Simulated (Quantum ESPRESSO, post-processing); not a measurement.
# Complex bands of CdF2 (fluorite type) under compression and tension, part 2 of 2

Aim: the equilibrium lattice constant of CdF2 (fluorite type), and how gap and tunnelling decay along [001] change around it.

Quantum ESPRESSO 7.5; plane-wave DFT, PBE, GBRV ultrasoft pseudopotentials.

So far. Step 6 (Self-consistent run, a = 5.481 Å): The run needed 9 iterations to bring the estimated error under 1e-09 Ry.

## Step 9: Complex bands with pwcond.x, a = 5.646 Å (continued)

K across = (0, 0) in the cell's reciprocal vectors; values within 0.0025 1/Å of each other count once, columns are sorted by size at each energy, a dash where no further value was kept. Table of Im kz of the slowest decaying states by energy, zero at the highest filled level of the SCF mesh:

```
energy (eV)  decay 1 (Å⁻¹)  decay 2 (Å⁻¹)  decay 3 (Å⁻¹)
      -1.11           0.84           1.04           1.24
      -0.74          0.513          0.663           1.24
      -0.37           0.18          0.507           1.24
       0.00          0.243          0.296           0.51
       0.37          0.276          0.614           0.66
       0.74          0.289          0.668          0.739
       1.11          0.287          0.714          0.791
       1.48          0.271          0.751          0.828
       1.85          0.237          0.782          0.856
       2.22          0.176          0.808          0.878
       2.59          0.829          0.896           1.16
       2.96          0.847          0.911           1.20
       3.33          0.861          0.922           1.22
       3.70          0.872          0.932           1.24
       4.07           0.88          0.939           1.24
       4.81          0.889          0.949           1.24
       5.18           0.89          0.952           1.25
       5.55          0.888          0.954           1.25
       5.92          0.885          0.954           1.24
       6.29           0.88          0.954           1.24
       6.66          0.872          0.952           1.03
       7.03          0.105          0.862          0.908
       7.40          0.176          0.802          0.851
       7.77           0.21            0.7          0.836
       8.14          0.222          0.596          0.819
       8.51          0.203          0.488          0.799
       8.88           0.05          0.392          0.776
       9.25          0.339           0.75          0.915
       9.62           0.31          0.718          0.906
       9.99          0.286          0.681          0.896
```

## Step 10: Self-consistent run, a = 5.81 Å

Input file a4.scf.in:

```
&control
  prefix = 'a4.scf'
  outdir = './out'
  pseudo_dir = './pseudo'
  calculation = 'scf'
  tprnfor = .true.
/
&system
  ibrav = 0
  nat = 6
  ntyp = 2
  ecutwfc = 40
  ecutrho = 200
  occupations = 'fixed'
  nbnd = 30
/
&electrons
  conv_thr = 1e-09
  mixing_beta = 0.6
  electron_maxstep = 120
/
ATOMIC_SPECIES
  Cd  112.4140  cd_pbe_v1.uspp.F.UPF
  F   18.9984  f_pbe_v1.4.uspp.F.UPF
CELL_PARAMETERS angstrom
  4.10829039869384 0.00000000000000 0.00000000000000
  0.00000000000000 4.10829039869384 0.00000000000000
  0.00000000000000 0.00000000000000 5.81000000000000
ATOMIC_POSITIONS crystal
  Cd  0.000000000000 0.000000000000 0.000000000000
  F   0.500000000000 0.000000000000 0.250000000000
  F   0.000000000000 0.500000000000 0.250000000000
  Cd  0.500000000000 0.500000000000 0.500000000000
  F   0.500000000000 0.000000000000 0.750000000000
  F   0.000000000000 0.500000000000 0.750000000000
K_POINTS automatic
  6 6 6 0 0 0
```

Launch:

```console
OMP_NUM_THREADS=1 mpirun -n 4 pw.x -nk 4 -in a4.scf.in > a4.scf.out
```

Run time: 9.4 s. Hardware: 4 MPI ranks of Intel Xeon 6975P-C (Granite Rapids), shared host; peak memory 0.43 GiB.

Read from the output:

```
free energy                          : -5771.5122 eV
valence top, on the run's zero       : 2.141 eV
conduction bottom, on the run's zero : 4.423 eV
gap by band count                    : 2.281 eV
```

## Step 11: Complex bands with pwcond.x, a = 5.81 Å

Input file a4.cbs.in:

```
&inputcond
  outdir = './out'
  prefixl = 'a4.scf'
  band_file = 'a4.cbs'
  ikind = 0
  ewind = 4.0
  epsproj = 1e-05
  nz1 = 7
  energy0 = 9.99
  denergy = -0.37
/
3
  0.00000000 0.00000000 1.00000000
  0.50000000 0.00000000 1.00000000
  0.50000000 0.50000000 1.00000000
31
```

Launch:

```console
OMP_NUM_THREADS=1 mpirun -n 4 pwcond.x -in a4.cbs.in > a4.cbs.out
```

Wall time 67 s (4 MPI ranks); peak memory 0.33 GiB.

Read from the output:

| Item | Value |
| --- | --- |
| peak of the smallest κ at the zone centre | 0.27 Å⁻¹ |
| peak of the smallest κ at (1/2, 0) | 0.589 Å⁻¹ |

K across = (0, 0) in the cell's reciprocal vectors; values within 0.0025 1/Å of each other count once, columns are sorted by size at each energy, a dash where no further value was kept. Table of Im kz of the slowest decaying states by energy, zero at the highest filled level of the SCF mesh:

```csv
energy (eV),decay 1 (Å⁻¹),decay 2 (Å⁻¹),decay 3 (Å⁻¹)
-1.11,0.753,0.899,1.27
-0.74,0.347,0.737,1.27
-0.37,0.139,0.561,1.28
0.00,0.22,0.292,0.387
0.37,0.257,0.575,0.639
0.74,0.27,0.672,0.692
1.11,0.265,0.736,0.958
1.48,0.24,0.774,0.781
1.85,0.19,0.804,0.815
2.22,0.076,0.829,0.842
2.59,0.849,0.864,1.18
2.96,0.866,0.881,1.21
3.33,0.879,0.895,1.24
3.70,0.889,0.906,1.26
4.07,0.896,0.915,1.28
4.44,0.901,0.922,1.29
4.81,0.903,0.927,1.30
5.18,0.903,0.93,1.30
5.55,0.9,0.932,1.30
5.92,0.896,0.933,1.07
6.29,0.085,0.889,0.933
6.66,0.176,0.87,0.88
7.03,0.218,0.78,0.869
7.40,0.238,0.69,0.855
7.77,0.236,0.598,0.839
8.14,0.196,0.507,0.819
8.51,0.43,0.797,0.906
8.88,0.381,0.77,0.898
9.25,0.349,0.739,0.889
9.62,0.322,0.702,0.879
9.99,0.292,0.655,0.867
```

## Step 12: The series side by side

Energy, gap and decay by lattice constant:

```csv
a (Å),energy over the lowest (eV a cell),gap on the mesh (eV),slowest κ at mid-gap (1/Å),at k across,peak of κ at the zone centre (1/Å)
5.152,1.050,3.54,0.341,the zone centre,0.359
5.317,0.243,3.20,0.319,the zone centre,0.334
5.481,0.000,2.88,0.300,the zone centre,0.310
5.646,0.159,2.57,0.279,the zone centre,0.289
5.810,0.598,2.28,0.263,the zone centre,0.270
```

## Step 13: Worked from the printed numbers

Through 10 Å of barrier T ∝ exp(−2κd) is exp(−20 × 0.341) = 0.0011 at a = 5.152 Å and exp(−20 × 0.263) = 0.0052 at 5.810 Å, interfaces aside.

## Step 14: Results

| Quantity | Value |
| --- | --- |
| lattice constant of least energy | 5.490 Å |
| at a = 5.152 Å: gap, slowest decay at mid-gap | 3.54 eV, 0.341 1/Å |
| at a = 5.317 Å: gap, slowest decay at mid-gap | 3.20 eV, 0.319 1/Å |
| at a = 5.481 Å: gap, slowest decay at mid-gap | 2.88 eV, 0.300 1/Å |
| at a = 5.646 Å: gap, slowest decay at mid-gap | 2.57 eV, 0.279 1/Å |
| at a = 5.810 Å: gap, slowest decay at mid-gap | 2.28 eV, 0.263 1/Å |

What this shows: At a = 5.481 Å, the point nearest the energy minimum, the gap is 2.88 eV and the slowest state decays with κ = 0.300 1/Å at mid-gap (PBE, GBRV ultrasoft). A third-order Birch-Murnaghan fit puts the least energy at a = 5.490 Å. As the lattice grows from 5.15 to 5.81 Å the gap falls (3.54 to 2.28 eV) and the slowest decay at mid-gap falls (0.341 to 0.263 1/Å). Of the three points across the current, the slowest decay belongs to the zone centre throughout. In a two-band model κ at mid-gap is 0.5123 √(m* E_g/4) with m* in electron masses; the values here ask for m* of 0.46 to 0.50, while κ/E_g runs from 0.096 to 0.115 1/(Å eV). κ at mid-gap is interpolated between grid points. Where the gap is indirect this mass is a fitting number, not a band mass. The structure type is imposed. Only three points across the current were solved, and the gap is that of the SCF mesh. A semilocal gap is too small, and so are decay constants deep inside it. Spin-orbit coupling is left out; depending on the atoms that carry the levels of interest, it can split and shift them by tens to hundreds of meV.

[Logs are printed without paths, hosts, clocks, repeated set-up lines and the standing remarks that a program may print on its own settings, such as how far it seeks lower states.]

[Hosts, paths, dates, database ids (printed as entryN), source tags and the programs' standing remarks are cut or masked in the printed files.]

[Maps of the electrostatic potential energy from the unnamed code leave out the sawtooth potential of an applied field or a dipole correction, so their vacuum need not be flat; planar profiles and work functions include it.]
